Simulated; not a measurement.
# Changing one interface of Ag/SiC/Ag, part 2 of 7

The clean Ag/SiC/Ag junction against two with a changed interface. Both electrodes are Ag fcc(111); the barrier is SiC wurtzite(0001) (whole bilayers). In the first transport cell, after relaxation, the nearest pair of electrode and barrier is Ag–C at 2.20 Å, along the normal, at the lower face and Ag–Si at 2.84 Å, at a slant, at the upper one. Added layers are forced onto the same net, whatever their own spacing. All share a net of side 2.934 Å, which strains the lower electrode by +0.0 % and the barrier by -5.1 %, against typed lattice constants near PBE's. The first steps treat the bulk electrodes alone.

PBE DFT, plane waves, PAW files (the session's first sound run).

So far: Starting point; The strained electrode.

## (3) Relaxation, 16 atoms, spin none, start network

System of this step: Ag/SiC/Ag. The cell holds 16 atoms: 8 Ag, 4 C and 4 Si. Cell: a = 2.934 Å, b = 2.934 Å, c = 43.143 Å, α = 90.0°, β = 90.0°, γ = 120.0°. Vacuum lies along c.

Tunnelling depends exponentially on distance, so the interfaces are relaxed first. A short slab in vacuum serves: only the barrier and the layers next to it are taken over, and later cells can add or drop layers in the barrier's middle. The dipole correction removes the field that unlike faces would set up across the vacuum.

Input file input.yaml:

```yaml
crystal:
  lattice:
    - [2.934, 0.0, 0.0]
    - [-1.467, 2.5409185347, 0.0]
    - [0.0, 0.0, 43.1427305406]
  atoms:
    - { symbol: Ag, position: [0.0, 0.0, 0.1854310077] }
    - { symbol: Ag, position: [0.33333333, 0.66666667, 0.2409742114] }
    - { symbol: Ag, position: [0.66666667, 0.33333333, 0.2965174152] }
    - { symbol: Ag, position: [0.0, 0.0, 0.3520606189] }
    - { symbol: C, position: [0.0, 0.0, 0.4044448785] }
    - { symbol: Si, position: [0.33333333, 0.66666667, 0.4194102794] }
    - { symbol: C, position: [0.33333333, 0.66666667, 0.4652798414] }
    - { symbol: Si, position: [0.0, 0.0, 0.4802452422] }
    - { symbol: C, position: [0.0, 0.0, 0.5261148042] }
    - { symbol: Si, position: [0.33333333, 0.66666667, 0.541080205] }
    - { symbol: C, position: [0.33333333, 0.66666667, 0.586949767] }
    - { symbol: Si, position: [0.0, 0.0, 0.6019151678] }
    - { symbol: Ag, position: [0.33333333, 0.66666667, 0.6479393811] }
    - { symbol: Ag, position: [0.66666667, 0.33333333, 0.7034825848] }
    - { symbol: Ag, position: [0.0, 0.0, 0.7590257886] }
    - { symbol: Ag, position: [0.33333333, 0.66666667, 0.8145689923] }
kpoints:
  mp_grid: { grid: [12, 12, 1] }
scf:
  occupations: { method: fermi_dirac, width: 0.1 }
  max_iter: 150
hamiltonian:
  xc: pbe
efield:
  axis: 3
  dipole_correction: true
relax:
  f_tol: 0.04
  max_steps: 60
output:
  forces: true
```

On the command line:

```console
dft run input.yaml --threads 4 --pin off --max-ram 12288MiB --backend cpu --events-out ev --progress --plain --runs-dir out
```

Numbers of over 12 decimals in the logs are rounded to 6 here.

Log:

```text
[...]
Crystal: 16 atoms, lattice volume = 321.631 Å³
Basis set: ecut = 420 eV, 6229 PW (Γ), exchange–correlation on 40×40×600 points (8 copies of the dense FFT grid, shifted against one another)
Bands: 111, of which v1, the nominal top of the filled ones, is band 92 counted from 1 (91 counted from 0)
Symmetry: 6 space group operations
[...]
k-points: 19 of 144 (time reversal used)
[...]
SCF iter   1: F=—  HF=-64269.484815 eV  |F-HF|=—  |Δ(HF+E_count)|=         —  Δρ=7.92e-3  dr2=3.42e1  ethr=1.77e-3  p=-0.026 e·Å  D=-1.44e-2 V/Å  ΔV_dip=0.62 eV  dr2_dipole=3.03e1  V_vac-E_F(+/−)=4.87/4.25 eV  ⟨swp⟩=7.0  Hψ=8781  notcnv=0  defer=96
efield: sawtooth ramp at fractional position 0.9500 (placed from the atoms, in the widest stretch of the axis that holds none; the zero of the levels goes with the place), width 0.1000; the density the first Hamiltonian is built on has a dipole p = -0.026 e·Å; the dipole correction subtracts the counter field D = -1.44e-2 V/Å, which shifts the + side's vacuum level by +0.62 eV against the − side's; the planar-averaged density in the ramp window peaks in size at 1.2e-4 e/Å³
[...]
SCF iter   2: F=—  HF=-64270.307458 eV  |F-HF|=—  |Δ(HF+E_count)|=   8.23e-1  Δρ=2.25e-2  dr2=1.33e2  ethr=1.77e-3  p=0.021 e·Å  D=1.18e-2 V/Å  ΔV_dip=-0.51 eV  dr2_dipole=5.18e1  V_vac-E_F(+/−)=3.55/4.06 eV  ⟨swp⟩=2.6  Hψ=2678  notcnv=0  defer=149  recentre
[...]
SCF iter   9: F=-64269.024127 eV  HF=-64269.024134 eV  |F-HF|=7.17e-6  |Δ(HF+E_count)|=   1.31e-7  Δρ=1.98e-5  dr2=5.89e-6  ethr=2.17e-8  p=-0.002 e·Å  D=-1.13e-3 V/Å  ΔV_dip=0.05 eV  dr2_dipole=1.88e-6  V_vac-E_F(+/−)=4.46/4.41 eV  ⟨swp⟩=4.0  Hψ=6607  notcnv=0
SCF 1 converged in 9 iterations: F = -64269.024127 eV  dr2 = 5.89e-6
[...]
relax step   1: F+E_penalty+E_count = -64269.02412698 eV  Δ(F+E_penalty+E_count) = +0.000e0 eV  max|allowed force component| = 1.540e0 eV/Å  Δτ_max = 0.0000 Å  (9 SCF iters, dr2 threshold 4.00e-5 eV, accepted)
[...]
SCF iter   1: F=—  HF=-64269.497971 eV  |F-HF|=—  |Δ(HF+E_count)|=         —  Δρ=1.36e-2  dr2=1.01e0  ethr=5.65e-4  p=-0.002 e·Å  D=-1.13e-3 V/Å  ΔV_dip=0.05 eV  dr2_dipole=6.81e-3  V_vac-E_F(+/−)=4.50/4.45 eV  ⟨swp⟩=1.0  Hψ=7795  notcnv=0  defer=160
efield: sawtooth ramp at fractional position 0.9500 (handed on by an earlier solve), width 0.1000; the density the first Hamiltonian is built on has a dipole p = -0.002 e·Å; the dipole correction subtracts the counter field D = -1.13e-3 V/Å, which shifts the + side's vacuum level by +0.05 eV against the − side's; the planar-averaged density in the ramp window peaks in size at 6.5e-6 e/Å³
[...]
SCF iter   2: F=—  HF=-64269.393097 eV  |F-HF|=—  |Δ(HF+E_count)|=   1.05e-1  Δρ=8.54e-3  dr2=4.36e-1  ethr=5.50e-4  p=0.003 e·Å  D=1.86e-3 V/Å  ΔV_dip=-0.08 eV  dr2_dipole=1.65e-1  V_vac-E_F(+/−)=4.41/4.49 eV  ⟨swp⟩=2.8  Hψ=3394  notcnv=0  defer=160
[...]
SCF iter   7: F=-64269.288249 eV  HF=-64269.288254 eV  |F-HF|=5.30e-6  |Δ(HF+E_count)|=   3.45e-7  Δρ=2.67e-5  dr2=6.54e-6  ethr=4.49e-8  p=-0.001 e·Å  D=-7.05e-4 V/Å  ΔV_dip=0.03 eV  dr2_dipole=1.90e-9  V_vac-E_F(+/−)=4.43/4.40 eV  ⟨swp⟩=4.0  Hψ=6186  notcnv=0
SCF 2 converged in 7 iterations: F = -64269.288249 eV  dr2 = 6.54e-6
relax step   2: F+E_penalty+E_count = -64269.28824900 eV  Δ(F+E_penalty+E_count) = -2.641e-1 eV  max|allowed force component| = 6.275e-1 eV/Å  Δτ_max = 0.1799 Å  (7 SCF iters, dr2 threshold 1.00e-4 eV, accepted)
SCF iter   1: F=—  HF=-64269.363571 eV  |F-HF|=—  |Δ(HF+E_count)|=         —  Δρ=4.78e-3  dr2=1.34e-1  ethr=5.62e-4  p=-0.001 e·Å  D=-7.05e-4 V/Å  ΔV_dip=0.03 eV  dr2_dipole=2.33e-3  V_vac-E_F(+/−)=4.44/4.41 eV  ⟨swp⟩=3.8  Hψ=4590  notcnv=0  defer=170
[...]
SCF iter   6: F=-64269.332717 eV  HF=-64269.332727 eV  |F-HF|=1.01e-5  |Δ(HF+E_count)|=   1.86e-7  Δρ=3.66e-5  dr2=9.96e-6  ethr=1.34e-8  p=-0.001 e·Å  D=-7.44e-4 V/Å  ΔV_dip=0.03 eV  dr2_dipole=1.68e-6  V_vac-E_F(+/−)=4.44/4.41 eV  ⟨swp⟩=4.5  Hψ=6884  notcnv=0
SCF 3 converged in 6 iterations: F = -64269.332717 eV  dr2 = 9.96e-6
relax step   3: F+E_penalty+E_count = -64269.33271659 eV  Δ(F+E_penalty+E_count) = -4.447e-2 eV  max|allowed force component| = 2.548e-1 eV/Å  Δτ_max = 0.0683 Å  (6 SCF iters, dr2 threshold 2.46e-5 eV, accepted)
[...]
relax step   4: F+E_penalty+E_count = -64269.33657378 eV  Δ(F+E_penalty+E_count) = -3.857e-3 eV  max|allowed force component| = 1.058e-1 eV/Å  Δτ_max = 0.0156 Å  (5 SCF iters, dr2 threshold 1.07e-5 eV, accepted)
[...]
relax step   5: F+E_penalty+E_count = -64269.33750843 eV  Δ(F+E_penalty+E_count) = -9.347e-4 eV  max|allowed force component| = 1.765e-2 eV/Å  Δτ_max = 0.0060 Å  (5 SCF iters, dr2 threshold 1.85e-6 eV, accepted)
[...]
SCF iter   4: F=-64269.337509 eV  HF=-64269.337509 eV  |F-HF|=9.79e-9  |Δ(HF+E_count)|=   1.28e-8  Δρ=2.13e-6  dr2=2.19e-8  ethr=5.43e-11  p=-0.001 e·Å  D=-8.01e-4 V/Å  ΔV_dip=0.03 eV  dr2_dipole=2.48e-10  V_vac-E_F(+/−)=4.44/4.41 eV  ⟨swp⟩=4.1  Hψ=6692  notcnv=0
SCF 6 converged in 4 iterations: F = -64269.337509 eV  dr2 = 2.19e-8
relax step   6: F+E_penalty+E_count = -64269.33750920 eV  Δ(F+E_penalty+E_count) = -7.697e-7 eV  max|allowed force component| = 1.713e-2 eV/Å  Δτ_max = 0.0000 Å  (4 SCF iters, accepted)
SCF converged after 4 iterations
Free energy (F): -64269.337509 eV
[...]
Internal energy: -64269.188955 eV  (E = F + TS)
E sigma→0 (E₀):  -64269.263232 eV
Entropy (-TS):   -0.148554 eV (-9.285 meV/atom)
Fermi energy:    8.420179 eV
Dipole field:    D = -0.000818 V/Å  (p = -0.001454 e·Å, saw-weighted, corrected)
Work function:   Φ+ = 4.4431 eV   Φ− = 4.4078 eV
Levels:          The Fermi level and band energies are counted from a zero that moves with the ramp; work functions are not
[...]
--- Forces (eV/Å), atoms counted from 1 ---
  atom   1  Ag     0.00000000     0.00000000     0.00015443
  atom   2  Ag     0.00000000    -0.00000000    -0.00064911
  atom   3  Ag     0.00000000     0.00000000    -0.00058408
  atom   4  Ag     0.00000000    -0.00000000     0.00044293
  atom   5  C      0.00000000    -0.00000000    -0.01713099
  atom   6  Si     0.00000000     0.00000000     0.00893100
  atom   7  C      0.00000000     0.00000000    -0.00993322
  atom   8  Si     0.00000000    -0.00000000     0.00871925
  atom   9  C      0.00000000    -0.00000000     0.00071777
  atom  10  Si    -0.00000000     0.00000000     0.00673150
  atom  11  C      0.00000000     0.00000000     0.00854207
  atom  12  Si     0.00000000    -0.00000000    -0.01088999
  atom  13  Ag    -0.00000000    -0.00000000     0.00413261
  atom  14  Ag     0.00000000     0.00000000    -0.00064775
  atom  15  Ag    -0.00000000     0.00000000     0.00174430
  atom  16  Ag    -0.00000000    -0.00000000    -0.00028493
  max |Σ_I F_I| component: 4.20e-6 eV/Å
--- Relaxed structure (6 steps of the walk, 6 accepted, 0 SCFs on fresh bases) ---
  F+E_penalty+E_count = -64269.33750920 eV   max|allowed force component| = 1.713e-2 eV/Å
  atoms:
    - { symbol: Ag, position: [1.1290371910250183e-17, -1.0842021931650196e-17, 0.188097] }
    - { symbol: Ag, position: [0.333333, 0.666667, 0.242998] }
    - { symbol: Ag, position: [0.666667, 0.333333, 0.298092] }
    - { symbol: Ag, position: [8.735836631533565e-18, -1.0842021931650199e-17, 0.353161] }
    - { symbol: C, position: [6.558466251758961e-18, -1.0842021931650196e-17, 0.404212] }
    - { symbol: Si, position: [0.333333, 0.666667, 0.418343] }
    - { symbol: C, position: [0.333333, 0.666667, 0.462984] }
    - { symbol: Si, position: [3.562455865866457e-18, -1.0842021931650199e-17, 0.478177] }
    - { symbol: C, position: [9.860595646443496e-19, -1.0842021931650197e-17, 0.522468] }
    - { symbol: Si, position: [0.333333, 0.666667, 0.537717] }
    - { symbol: C, position: [0.333333, 0.666667, 0.582071] }
    - { symbol: Si, position: [8.646508214914758e-19, -1.0842021931650204e-17, 0.598194] }
    - { symbol: Ag, position: [0.333333, 0.666667, 0.651013] }
    - { symbol: Ag, position: [0.666667, 0.333333, 0.707589] }
[...]
- { symbol: Ag, position: [0.333333, 0.666667, 0.817729] }
```

It took 89 s on 4 threads of Arm Neoverse V1, shared host; peak memory 1.3 GiB; 5.8 min of CPU time.

The steps of the relaxation:

```tsv
step	energy less that of the first step (eV)	largest force component (eV/Å)
1	0.0000	1.5403
2	-0.2641	0.6275
3	-0.3086	0.2548
4	-0.3124	0.1058
5	-0.3134	0.0176
6	-0.3134	0.0171
```

The run keeps the 6 symmetry operations that it works with, so distortions that break them were not tested.

The atoms that moved most (Å):

```tsv
atom	dx	dy	dz	length
C11	0.000	0.000	-0.210	0.210
Ag14	0.000	0.000	0.177	0.177
Si12	0.000	0.000	-0.161	0.161
C9	0.000	0.000	-0.157	0.157
Ag15	0.000	0.000	0.154	0.154
Si10	0.000	0.000	-0.145	0.145
Ag16	0.000	0.000	0.136	0.136
Ag13	0.000	0.000	0.133	0.133
```

The relaxed structure:

```cif
data_structure
_symmetry_space_group_name_H-M 'P 1'
_symmetry_Int_Tables_number 1
_cell_length_a 2.9340
_cell_length_b 2.9340
_cell_length_c 43.1427
_cell_angle_alpha 90.000
_cell_angle_beta 90.000
_cell_angle_gamma 120.000
_cell_volume 321.63
loop_
_atom_site_label
_atom_site_type_symbol
_atom_site_fract_x
_atom_site_fract_y
_atom_site_fract_z
_atom_site_occupancy
Ag1 Ag 0.00000 0.00000 0.18810 1
Ag2 Ag 0.33333 0.66667 0.24300 1
Ag3 Ag 0.66667 0.33333 0.29809 1
Ag4 Ag 0.00000 0.00000 0.35316 1
C5 C 0.00000 0.00000 0.40421 1
Si6 Si 0.33333 0.66667 0.41834 1
C7 C 0.33333 0.66667 0.46298 1
Si8 Si 0.00000 0.00000 0.47818 1
C9 C 0.00000 0.00000 0.52247 1
Si10 Si 0.33333 0.66667 0.53772 1
C11 C 0.33333 0.66667 0.58207 1
Si12 Si 0.00000 0.00000 0.59819 1
Ag13 Ag 0.33333 0.66667 0.65101 1
Ag14 Ag 0.66667 0.33333 0.70759 1
Ag15 Ag 0.00000 0.00000 0.76259 1
Ag16 Ag 0.33333 0.66667 0.81773 1
```

This step gave:

```yaml
free_energy: -64269.3375 eV
fermi_energy: 8.420 eV
work_function_upper_face: 4.443 eV
work_function_lower_face: 4.408 eV
dipole_moment: -0.001454 e·Å
dipole_field: -8.18e-4 V/Å
```

The largest force component on a free atom ends at 0.017 eV/Å. The work functions of the outer faces are 4.41 and 4.44 eV.

[end of part 2 of 7]

[Logs are printed without paths, hosts, clocks, repeated set-up lines and the standing remarks that a program may print on its own settings, such as how far it seeks lower states.]

[Hosts, paths, dates, database ids (printed as entryN), source tags and the programs' standing remarks are cut or masked in the printed files.]
